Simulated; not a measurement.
## The stack of W2CCl2 MXene under 2H-MoS2, shifted by a third of the diagonal under a gate

Wanted: Fermi level and gate voltage of the stack of W2CCl2 MXene under 2H-MoS2, shifted by a third of the diagonal as it is charged.

Program: an electronic-structure code. Level of theory: plane-wave DFT, LDA, built-in PAW. Results are calculated unless marked as measured.

## (1) The starting structure

The cell holds 8 atoms: 2 Cl, 2 W, 1 C, 2 S and 1 Mo. Its edges and angles: a = 3.153 Å, b = 3.153 Å, c = 55.376 Å, α = 90.0°, β = 90.0°, γ = 120.0°. Regions: layer 1: W2CCl2 MXene, 5 atoms (2 Cl, 2 W and 1 C); layer 2: 2H-MoS2, 3 atoms (2 S and 1 Mo). Vacuum lies along c.

## (2) Relaxation

The starting cell is a guess, so the in-plane lattice and the atoms are relaxed first, with the slab cut off from its images along the normal.

Contents of input.yaml:

```yaml
crystal:
  lattice:
    - [3.152704, 0.0, 0.0]
    - [-1.576352, 2.7303217546, 0.0]
    - [0.0, 0.0, 55.3757225586]
  atoms:
    - { symbol: Cl, position: [0.3333333333, 0.6666666667, 0.3900626304] }
    - { symbol: W, position: [0.6666666667, 0.3333333333, 0.4207323825] }
    - { symbol: C, position: [0.0, 0.0, 0.4430021185] }
    - { symbol: W, position: [0.3333333333, 0.6666666667, 0.4652718547] }
    - { symbol: Cl, position: [0.6666666667, 0.3333333333, 0.4959416068] }
    - { symbol: S, position: [0.6666666667, 0.3333333333, 0.5510198949] }
    - { symbol: Mo, position: [0.3333333333, 0.6666666667, 0.5804786323] }
    - { symbol: S, position: [0.6666666667, 0.3333333333, 0.6099373696] }
  periodic: [true, true, false]
kpoints:
  mp_grid: { grid: [12, 12, 1] }
hamiltonian:
  xc: lda
scf:
  occupations: { method: fermi_dirac, width: 0.05 }
  convergence: { dr2_threshold: 1.0e-09 }
relax:
  f_tol: 0.004
  max_steps: 90
  cell: {}
output:
  write_potential: true
  write_density: true
  volumetric_format: npy
```

Launch:

```bash
$ dft run input.yaml --threads 8 --pin off --max-ram 12288MiB --backend cpu --events-out ev --progress --plain --runs-dir out
```

Numbers of over 12 decimals in the logs are rounded to 6 here.

The log of the run:

```text
Warning: relax.cell: scf.convergence.dr2_threshold = 1e-9 eV is looser than the 1.62680099039e-10 eV advised for a relaxation that steers and ends on the stress (1e-10 eV for each atom of the cell: 8, times the square of relax.cell.stress_2d_tol = 0.05 N/m over 22.2 Å (the atoms' height at the walk's start and 5 Å past either face), 2.255e-2 GPa, over a crystal's default 0.05). What an SCF threshold leaves in a stress goes as its square root, and in the free energy as the threshold itself, and one threshold admits the most on a small cell: [figures from the program's tests cut] Set scf.convergence.dr2_threshold to 1.62680099039e-10 eV or tighter. [rest of the remark cut]
Engine: dft, aarch64-unknown-linux-gnu
Pseudopotentials: kind: paw
Pseudopotential: Cl, paw, valence charge 7, recommended cutoff 420 eV (normal), Cl.paw
Pseudopotential: W, paw, valence charge 14, recommended cutoff 420 eV (normal), W.paw
Pseudopotential: C, paw, valence charge 4, recommended cutoff 420 eV (normal), C.paw
Pseudopotential: S, paw, valence charge 6, recommended cutoff 420 eV (normal), S.paw
Pseudopotential: Mo, paw, valence charge 14, recommended cutoff 420 eV (normal), Mo.paw
Functional definition: SPW92
  exchange = slater_x
  correlation = pw_c
Crystal: 8 atoms, lattice volume = 476.668 Å³
Basis set: ecut = 420 eV, 9221 PW (Γ)
Bands: 44, of which v1, the nominal top of the filled ones, is band 36 counted from 1 (35 counted from 0)
Symmetry: 6 space group operations
Space group: P3m1 (ITA 156), of the structure as read, at distance tolerance 7.8e-5 Å
k-points: 19 of 144 (time reversal used)
Non-local potential: Cl, projectors of the file, l = 0: 2, l = 1: 2, l = 2: 2
Non-local potential: W, projectors of the file, l = 0: 3, l = 1: 2, l = 2: 2, l = 3: 1
Non-local potential: C, projectors of the file, l = 0: 2, l = 1: 2, l = 2: 1
Non-local potential: S, projectors of the file, l = 0: 2, l = 1: 2, l = 2: 2
Non-local potential: Mo, projectors of the file, l = 0: 3, l = 1: 2, l = 2: 2, l = 3: 1
PAW form: soft (Blöchl's): semilocal exchange-correlation on the pseudo side does not see the compensation charge
PAW frozen core: Cl, regenerated for the run's functional, and the local potential with it (the file was generated under x = pbe(κ = 0.804, μ = 0.219515), c = pbe(β = 0.066725))
PAW frozen core: W, regenerated for the run's functional, and the local potential with it (the file was generated under x = pbe(κ = 0.804, μ = 0.219515), c = pbe(β = 0.066725))
PAW frozen core: C, regenerated for the run's functional, and the local potential with it (the file was generated under x = pbe(κ = 0.804, μ = 0.219515), c = pbe(β = 0.066725))
PAW frozen core: S, regenerated for the run's functional, and the local potential with it (the file was generated under x = pbe(κ = 0.804, μ = 0.219515), c = pbe(β = 0.066725))
PAW frozen core: Mo, regenerated for the run's functional, and the local potential with it (the file was generated under x = pbe(κ = 0.804, μ = 0.219515), c = pbe(β = 0.066725))
PAW one-centre angular grid: Cl, 110 points (default); XC on 64 Gauss nodes
PAW one-centre angular grid: W, 590 points (default); XC on 64 Gauss nodes
PAW one-centre angular grid: C, 110 points (default); XC on 64 Gauss nodes
PAW one-centre angular grid: S, 110 points (default); XC on 64 Gauss nodes
PAW one-centre angular grid: Mo, 590 points (default); XC on 64 Gauss nodes
Initial density: superposition of atomic densities (neutral atoms: chi_scale 0, normalization atom), corrected by the library's trained network
Initial wavefunctions: pseudopotential atomic-orbital guess
Functional: x = slater, c = lda
SCF iter   1: F=—  HF=-29175.656766 eV  |F-HF|=—  |Δ(HF+E_count)|=         —  Δρ=8.25e-3  dr2=2.26e0  ethr=1.77e-3  ⟨swp⟩=13.7  Hψ=5903  notcnv=0
preconditioner: auto → LDOS  [metal: Δε(μ)=0.032 eV  Ē_g=8.133 eV  σ=0.050 eV  W_gap=0.16  n_scr=34 (ndim 8)  ℏωp=11.8 eV  f_vac=0.716  D(μ)=4.18/eV (n_scr^D=22)  β→1.0]
SCF iter   2: F=—  HF=-29175.496226 eV  |F-HF|=—  |Δ(HF+E_count)|=   1.61e-1  Δρ=4.24e-3  dr2=6.03e-1  ethr=1.77e-3  ⟨swp⟩=3.4  Hψ=1516  notcnv=0  defer=12
SCF iter   3: F=—  HF=-29175.654120 eV  |F-HF|=—  |Δ(HF+E_count)|=   1.58e-1  Δρ=9.80e-3  dr2=2.03e0  ethr=8.38e-4  ⟨swp⟩=5.6  Hψ=2254  notcnv=0  defer=11  recentre
SCF iter   4: F=—  HF=-29175.445124 eV  |F-HF|=—  |Δ(HF+E_count)|=   2.09e-1  Δρ=1.91e-3  dr2=1.73e-1  ethr=8.38e-4  ⟨swp⟩=4.7  Hψ=1948  notcnv=0  defer=1
SCF iter   5: F=—  HF=-29175.449188 eV  |F-HF|=—  |Δ(HF+E_count)|=   4.06e-3  Δρ=2.27e-3  dr2=1.72e-1  ethr=2.41e-4  ⟨swp⟩=4.9  Hψ=1972  notcnv=0  defer=5
SCF iter   6: F=—  HF=-29175.432706 eV  |F-HF|=—  |Δ(HF+E_count)|=   1.65e-2  Δρ=5.69e-4  dr2=1.22e-2  ethr=2.39e-4  ⟨swp⟩=4.1  Hψ=1420  notcnv=0  defer=7
SCF iter   7: F=—  HF=-29175.432583 eV  |F-HF|=—  |Δ(HF+E_count)|=   1.22e-4  Δρ=2.42e-4  dr2=1.20e-3  ethr=1.69e-5  ⟨swp⟩=2.9  Hψ=1223  notcnv=0  defer=7
SCF iter   8: F=—  HF=-29175.432634 eV  |F-HF|=—  |Δ(HF+E_count)|=   5.06e-5  Δρ=1.07e-4  dr2=2.60e-4  ethr=1.67e-6  ⟨swp⟩=3.1  Hψ=1669  notcnv=0  defer=7
SCF iter   9: F=—  HF=-29175.432624 eV  |F-HF|=—  |Δ(HF+E_count)|=   1.03e-5  Δρ=3.81e-5  dr2=1.50e-5  ethr=3.61e-7  ⟨swp⟩=3.1  Hψ=1537  notcnv=0  defer=7
SCF iter  10: F=—  HF=-29175.432620 eV  |F-HF|=—  |Δ(HF+E_count)|=   3.12e-6  Δρ=1.88e-5  dr2=5.33e-6  ethr=2.08e-8  ⟨swp⟩=3.7  Hψ=1920  notcnv=0  defer=7
SCF iter  11: F=—  HF=-29175.432272 eV  |F-HF|=—  |Δ(HF+E_count)|=   3.49e-4  Δρ=1.15e-5  dr2=1.72e-6  ethr=7.40e-9  ⟨swp⟩=2.8  Hψ=1276  notcnv=0  defer=7
SCF iter  12: F=—  HF=-29175.432272 eV  |F-HF|=—  |Δ(HF+E_count)|=   1.82e-8  Δρ=3.64e-6  dr2=3.32e-7  ethr=2.38e-9  ⟨swp⟩=3.3  Hψ=1687  notcnv=0  defer=7
SCF iter  13: F=—  HF=-29175.432272 eV  |F-HF|=—  |Δ(HF+E_count)|=   7.83e-9  Δρ=1.60e-6  dr2=4.23e-8  ethr=4.61e-10  ⟨swp⟩=2.7  Hψ=1438  notcnv=0  defer=7
SCF iter  14: F=—  HF=-29175.432272 eV  |F-HF|=—  |Δ(HF+E_count)|=  8.84e-10  Δρ=5.84e-7  dr2=4.91e-9  ethr=5.88e-11  ⟨swp⟩=3.4  Hψ=1784  notcnv=0  defer=7
SCF iter  15: F=—  HF=-29175.432272 eV  |F-HF|=—  |Δ(HF+E_count)|=  1.46e-10  Δρ=2.42e-7  dr2=1.88e-9  ethr=6.83e-12  ⟨swp⟩=3.4  Hψ=1813  notcnv=0  defer=7
SCF iter  16: F=-29175.432272 eV  HF=-29175.432272 eV  |F-HF|=7.35e-10  |Δ(HF+E_count)|=  3.49e-10  Δρ=1.42e-7  dr2=7.43e-10  ethr=1.39e-12  ⟨swp⟩=13.1  Hψ=7358  notcnv=0
SCF 1 converged in 16 iterations: F = -29175.432272 eV  dr2 = 7.43e-10
  greatest PAW one-centre occupation: 1.000 electrons in one spin orbital (limit 2), on the W atom at site 3 (counted from 0), in its partial waves of l = 0
[...]
relax step   8: F+E_penalty+E_count = -29176.66148645 eV  Δ(F+E_penalty+E_count) = -9.166e-3 eV  max|allowed force component| = 1.271e-1 eV/Å  Δτ_max = 0.1416 Å  P = -0.187 N/m  Ω = 504.371 Å³  energy of the carried Pulay correction = -3.255e-3 eV  fix = [c, alpha, beta]  reactions: c -0.000 N/m  (15 SCF iters, accepted)
relax step   9: F+E_penalty+E_count = -29176.66362849 eV  Δ(F+E_penalty+E_count) = -2.142e-3 eV  max|allowed force component| = 2.743e-2 eV/Å  Δτ_max = 0.0346 Å  P = -0.010 N/m  Ω = 500.795 Å³  energy of the carried Pulay correction = -2.845e-3 eV  fix = [c, alpha, beta]  reactions: c -0.000 N/m  (10 SCF iters, accepted)
relax step  10: F+E_penalty+E_count = -29176.66364794 eV  Δ(F+E_penalty+E_count) = -1.945e-5 eV  max|allowed force component| = 9.186e-3 eV/Å  Δτ_max = 0.0044 Å  P = +0.010 N/m  Ω = 501.306 Å³  energy of the carried Pulay correction = -2.904e-3 eV  fix = [c, alpha, beta]  reactions: c +0.000 N/m  (9 SCF iters, accepted)
relax step  11: F+E_penalty+E_count = -29176.66365186 eV  Δ(F+E_penalty+E_count) = -3.926e-6 eV  max|allowed force component| = 1.689e-3 eV/Å  Δτ_max = 0.0016 Å  P = +0.002 N/m  Ω = 501.370 Å³  energy of the carried Pulay correction = -2.911e-3 eV  fix = [c, alpha, beta]  reactions: c +0.000 N/m  (8 SCF iters, accepted)
relax step  12: F+E_penalty+E_count = -29176.66742867 eV  Δ(F+E_penalty+E_count) = -3.777e-3 eV  max|allowed force component| = 1.685e-3 eV/Å  Δτ_max = 0.0000 Å  P = +0.064 N/m  Ω = 501.370 Å³  fix = [c, alpha, beta]  reactions: c +0.000 N/m  stress off target by 6.39e-2 N/m on what of the cell is left free  SCF on the basis re-selected at this cell (its energy is not comparable with the rows above)  (7 SCF iters)
relax step  13: F+E_penalty+E_count = -29176.66740768 eV  Δ(F+E_penalty+E_count) = +2.099e-5 eV  max|allowed force component| = 2.702e-3 eV/Å  Δτ_max = 0.0017 Å  P = -0.003 N/m  Ω = 501.647 Å³  energy of the carried Pulay correction = -3.260e-5 eV  fix = [c, alpha, beta]  reactions: c -0.000 N/m  (8 SCF iters, accepted)
iter 1 solved again at ethr=3.08e-7 eV; its pass at ethr=3.10e-3 eV (dr2=2.21e-4 eV) is discarded
SCF iter   1: F=—  HF=-29176.667701 eV  |F-HF|=—  |Δ(HF+E_count)|=         —  Δρ=6.41e-6  dr2=1.09e-8  ethr=3.08e-7  ⟨swp⟩=6.8  Hψ=10413  notcnv=0
eigensolver tolerance schedule: the retry pair's looser diagonalisation over-reported the residual by 20350.55 of it (diagonalisation noise at an unbounded share of the residual, at the tolerance the schedule requests for it); recorded, not acted on — ethr = c·dr2/N_el stays at c = 1.0e-1
preconditioner: auto → LDOS  [metal: Δε(μ)=0.010 eV  Ē_g=8.495 eV  σ=0.050 eV  W_gap=0.05  n_scr=34 (ndim 8)  ℏωp=11.5 eV  f_vac=0.719  D(μ)=3.49/eV (n_scr^D=18)  β→1.0]
SCF iter   2: F=—  HF=-29176.667445 eV  |F-HF|=—  |Δ(HF+E_count)|=   2.56e-4  Δρ=1.11e-6  dr2=1.04e-8  ethr=1.51e-11  ⟨swp⟩=7.6  Hψ=4347  notcnv=0
SCF iter   3: F=—  HF=-29176.667443 eV  |F-HF|=—  |Δ(HF+E_count)|=   2.00e-6  Δρ=8.55e-7  dr2=2.60e-8  ethr=1.44e-11  ⟨swp⟩=3.9  Hψ=1693  notcnv=0  recentre
SCF iter   4: F=—  HF=-29176.667445 eV  |F-HF|=—  |Δ(HF+E_count)|=   2.00e-6  Δρ=6.23e-7  dr2=7.57e-9  ethr=1.44e-11  ⟨swp⟩=2.9  Hψ=1269  notcnv=0
SCF iter   5: F=-29176.667445 eV  HF=-29176.667444 eV  |F-HF|=3.26e-7  |Δ(HF+E_count)|=   3.28e-7  Δρ=3.03e-7  dr2=8.56e-10  ethr=1.39e-12  ⟨swp⟩=16.6  Hψ=8589  notcnv=0
SCF 14 converged in 5 iterations: F = -29176.667445 eV  dr2 = 8.56e-10
relax step  14: F+E_penalty+E_count = -29176.66744462 eV  Δ(F+E_penalty+E_count) = -3.694e-5 eV  max|allowed force component| = 2.695e-3 eV/Å  Δτ_max = 0.0000 Å  P = -0.002 N/m  Ω = 501.647 Å³  fix = [c, alpha, beta]  reactions: c -0.000 N/m  stress off target by 2.47e-3 N/m on what of the cell is left free  SCF on the basis re-selected at this cell (its energy is not comparable with the rows above)  (5 SCF iters)
basis re-selected at this cell: Δ(F+E_penalty+E_count) = -3.694e-5 eV, ΔP = +0.000 N/m vs the last step (what re-selecting the basis moved, of the pressure what is left beyond the Pulay correction that the steps carried, after the strain that the cell walked since its last selection, with what the two solves' SCF thresholds leave and, on support functions, any second-order correction that the steps lacked; it is no m [...]
WARN: The output density's exchange-correlation potential varies sharply where the density is thin. Do not read a vacuum level from v_tot or v_xc, or from such a field of the output density. On a cell that repeats whose density bears no net charge and no dipole along the vacuum's axis use v_es (v_loc + v_h of the components); under efield.dipole_correction with no amplitude use v_es + v_field, which holds any externa [...]
SCF converged after 5 iterations
Free energy (F): -29176.667445 eV
Harris-Foulkes:  -29176.667444 eV  (|F-HF|=3.26e-7)
Internal energy: -29176.639221 eV  (E = F + TS)
E sigma→0 (E₀):  -29176.653333 eV
Entropy (-TS):   -0.028224 eV (-3.528 meV/atom)
Fermi energy:    -4.524590 eV
--- Per-component energies (eV) ---
  E_band       = -1777.283298
  E_kinetic    = 1982.874879
  E_local      = -483189.688799  (includes V_loc(G=0)·N_el)
  E_nonlocal   = 310.005604
  E_hartree    = 240366.116201
  E_xc         = -1168.125617
  E_vxc        = -1188.827694  (∫ρ·V_xc dr)
  E_paw        = -22189.454696  (= ΣΔE_a)
  E_vpaw       = -423.882161  (= ΣTr[D̂ρ^β])
  E_aug_tail   = 0.000107  (compensation charges beyond the density's cutoff)
  E_ewald      = 234709.843767
  E_core_change = 1.789333  (= ΣΔE_core)
  E_smearing   = -0.028224  (= −TS)
  E_closure    = -0.000000  (closes the sum)
  Σ components = -29176.667445   (vs F -29176.667445, Δ=0.00e0)
--- Forces (eV/Å), atoms counted from 1 ---
  atom   1  Cl     0.00000000    -0.00000000    -0.00002118
  atom   2  W      0.00000000     0.00000000     0.00293564
  atom   3  C     -0.00000000    -0.00000000     0.00059113
  atom   4  W      0.00000000    -0.00000000    -0.00242381
  atom   5  Cl     0.00000000     0.00000000     0.00053498
  atom   6  S      0.00000000     0.00000000     0.00040481
  atom   7  Mo     0.00000000     0.00000000    -0.00024778
  atom   8  S      0.00000000     0.00000000     0.00039664
  max |Σ_I F_I| component: 2.17e-3 eV/Å
--- 2D stress c σ (N/m, compression-positive) ---
       -0.002474       0.000000       0.000000
        0.000000      -0.002474       0.000000
        0.000000       0.000000      -0.000000
  P = ½ c Tr σ = -0.0025 N/m
--- Band table (eV; the first three rows and the last of 19) ---
  k-point 0: bands = [... 32 lower, -7.6188, -7.3592, -5.6040, -5.1148, -4.0528, -4.0528, -3.8898, -3.2328, ... 4 higher]
  k-point 1: bands = [... 32 lower, -7.5493, -6.9828, -5.6844, -5.1531, -4.3818, -4.0378, -3.3738, -3.3245, ... 4 higher]
  k-point 2: bands = [... 32 lower, -7.0975, -6.8278, -5.9919, -5.3299, -4.6370, -3.9875, -3.4701, -3.4127, ... 4 higher]
  k-point 18: bands = [... 32 lower, -6.7021, -6.5163, -6.4950, -5.9937, -4.5312, -3.2428, -3.2300, -3.1928, ... 4 higher]
  the weakly bound empty levels are not read free of the cell's end (no_gap_told)
--- Relaxed structure (12 steps of the walk, 11 accepted, 2 SCFs on fresh bases) ---
  F+E_penalty+E_count = -29176.66744462 eV   max|allowed force component| = 2.695e-3 eV/Å   (the final SCF, on the basis selected at the relaxed cell)
  cell:  # Å, volume = 501.6473 Å³
    - [3.234255, 3.017982086096356e-18, 0]
    - [-1.617127, 2.800947, 0]
    - [0, 0, 55.3757225586]
  atoms:
    - { symbol: Cl, position: [0.333333, 0.666667, 0.392223] }
    - { symbol: W, position: [0.666667, 0.333333, 0.424914] }
    - { symbol: C, position: [-2.7460298208815882e-17, -2.0816681711704913e-17, 0.441967] }
    - { symbol: W, position: [0.333333, 0.666667, 0.459180] }
    - { symbol: Cl, position: [0.666667, 0.333333, 0.491709] }
    - { symbol: S, position: [0.666667, 0.333333, 0.554822] }
    - { symbol: Mo, position: [0.333333, 0.666667, 0.582152] }
    - { symbol: S, position: [0.666667, 0.333333, 0.609479] }
```

The job ended after 1.8 min (8 threads of Arm Neoverse V2, shared host; peak memory 1.5 GiB; 14 min of CPU time).

This run has no spin polarisation, although Mo can carry a moment.

The steps of the relaxation:

```csv
step,energy less that of the first step (eV),largest force component (eV/Å),volume (Å³)
1,0.0000,2.0444,476.67
2,-0.5913,1.5481,452.93
3,-0.8154,1.0031,458.08
4,-1.0704,1.4805,476.36
5,-0.9857,2.7545,491.62
6,-1.1945,0.1551,485.61
7,-1.2200,0.2232,493.05
8,-1.2292,0.1271,504.37
9,-1.2314,0.0274,500.79
10,-1.2314,0.0092,501.31
11,-1.2314,0.0017,501.37
12*,-1.2352,0.0017,501.37
13,-1.2351,0.0027,501.65
14*,-1.2352,0.0027,501.65
```

Relaxation steps marked * repeat the geometry before them on a plane-wave basis chosen anew for their cell, so energy and pressure can jump there. Relaxation step 5 was tried and not accepted.

The run keeps the 6 symmetry operations that it works with, so distortions that break them were not tested.

```
cell as run  before  after  change
      a (Å)   3.153  3.234  +2.6 %
      b (Å)   3.153  3.234  +2.6 %
```

The atoms that moved most (Å, along periodic axes as changes of fractional coordinates times the final cell, across vacuum about the mean position):

| atom | dx | dy | dz | length |
| --- | --- | --- | --- | --- |
| W4 | 0.000 | 0.000 | -0.337 | 0.337 |
| Cl5 | 0.000 | 0.000 | -0.234 | 0.234 |
| W2 | 0.000 | 0.000 | 0.232 | 0.232 |
| S6 | 0.000 | 0.000 | 0.211 | 0.211 |
| Cl1 | 0.000 | 0.000 | 0.120 | 0.120 |
| Mo7 | 0.000 | 0.000 | 0.093 | 0.093 |
| C3 | 0.000 | 0.000 | -0.057 | 0.057 |
| S8 | 0.000 | 0.000 | -0.025 | 0.025 |

The relaxed structure:

```cif
data_structure
_symmetry_space_group_name_H-M 'P 1'
_symmetry_Int_Tables_number 1
_cell_length_a 3.2343
_cell_length_b 3.2343
_cell_length_c 55.3757
_cell_angle_alpha 90.000
_cell_angle_beta 90.000
_cell_angle_gamma 120.000
_cell_volume 501.65
loop_
_atom_site_label
_atom_site_type_symbol
_atom_site_fract_x
_atom_site_fract_y
_atom_site_fract_z
_atom_site_occupancy
Cl1 Cl 0.33333 0.66667 0.39222 1
W2 W 0.66667 0.33333 0.42491 1
C3 C 0.00000 0.00000 0.44197 1
W4 W 0.33333 0.66667 0.45918 1
Cl5 Cl 0.66667 0.33333 0.49171 1
S6 S 0.66667 0.33333 0.55482 1
Mo7 Mo 0.33333 0.66667 0.58215 1
S8 S 0.66667 0.33333 0.60948 1
```

Numbers from this step:

```
energy at zero smearing : -29176.6533 eV
```

The lattice constant a goes from 3.153 to 3.234 Å.

[end of part 1 of 3]

[Logs are printed without paths, hosts, clocks, repeated set-up lines and the standing remarks that a program may print on its own settings, such as how far it seeks lower states.]

[Hosts, paths, dates, database ids (printed as entryN), source tags and the programs' standing remarks are cut or masked in the printed files.]

[Maps of the electrostatic potential energy from the program leave out the sawtooth potential of an applied field or a dipole correction, so their vacuum need not be flat; planar profiles and work functions include it.]
